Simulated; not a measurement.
Computed results, one entry a study.

## Simulated STM of Au(100)-p(2x2)-Co, hollow site

The cell holds 17 atoms: 16 Au and 1 Co. Its edges and angles: a = 5.770 Å, b = 5.770 Å, c = 24.846 Å, α = 90.0°, β = 90.0°, γ = 90.0°. Vacuum lies along c.

| Item | Value |
| --- | --- |
| method | plane-wave DFT, PBE, built-in PAW; Tersoff-Hamann images (and 1 further level or step) |
| program | unnamed code |
| settings of one run | cutoff 420 eV, 10×10×1 k-mesh, Fermi-Dirac occupations, smearing width 0.05 eV, collinear spin, surface Au(100)-p(2x2)-Co, hollow site, biases (-0.05, -0.4, -1.2, 0.05, 0.4, 1.2) V, heights (3, 4.5) Å, PAW set soft 2, starting moments on Co, summing to 2 μB |
| cost | 4 runs, 70 min in all on 4 threads of Arm Neoverse V1, shared host (the runs of this entry) |
| notes | The run is spin-polarised, with a total moment of 2.24 μB a cell (absolute 2.59). The program’s warnings: look outside group, minimisation memory short and xc potential rough in thin density. Windows of 0.1 eV or less hold few states of the mesh, so their images are sensitive to sampling. The in-plane cell was held at the value typed in, not relaxed. Spin-orbit coupling is left out, which matters for the bands of elements this heavy. |
| work function | 4.18 eV |
| filled states, sample bias -0.05 V, setpoint the mean density at 3 Å | corrugation 0.68 Å, highest over Co |
| filled states, sample bias -0.05 V, setpoint the mean density at 4.5 Å | corrugation 0.33 Å, highest over Co |
| filled states, sample bias -0.4 V, setpoint the mean density at 3 Å | corrugation 1.4 Å, highest over Co |
| filled states, sample bias -0.4 V, setpoint the mean density at 4.5 Å | corrugation 0.84 Å, highest over Co |
| filled states, sample bias -1.2 V, setpoint the mean density at 3 Å | corrugation 1.5 Å, highest over Co |
| filled states, sample bias -1.2 V, setpoint the mean density at 4.5 Å | corrugation 0.96 Å, highest over Co |
| empty states, sample bias +0.05 V, setpoint the mean density at 3 Å | corrugation 1.2 Å, highest over Co |
| empty states, sample bias +0.05 V, setpoint the mean density at 4.5 Å | corrugation 0.76 Å, highest over Co |
| empty states, sample bias +0.4 V, setpoint the mean density at 3 Å | corrugation 1.1 Å, highest over Co |
| empty states, sample bias +0.4 V, setpoint the mean density at 4.5 Å | corrugation 0.71 Å, highest over Co |
| empty states, sample bias +1.2 V, setpoint the mean density at 3 Å | corrugation 1.3 Å, highest over Co |
| empty states, sample bias +1.2 V, setpoint the mean density at 4.5 Å | corrugation 0.82 Å, highest over Co |

The bright spots lie over Co in the filled states and over Co in the empty states, with corrugations from 0.33 to 1.5 Å. Between 3 and 5 Å the density falls as exp(−2κz) with κ from 1.03 to 1.17 Å⁻¹, so the current drops by a factor of 7.8 to 10 per ångström.

[Hosts, paths, dates, database ids (printed as entryN), source tags and the programs' standing remarks are cut or masked in the printed files.]
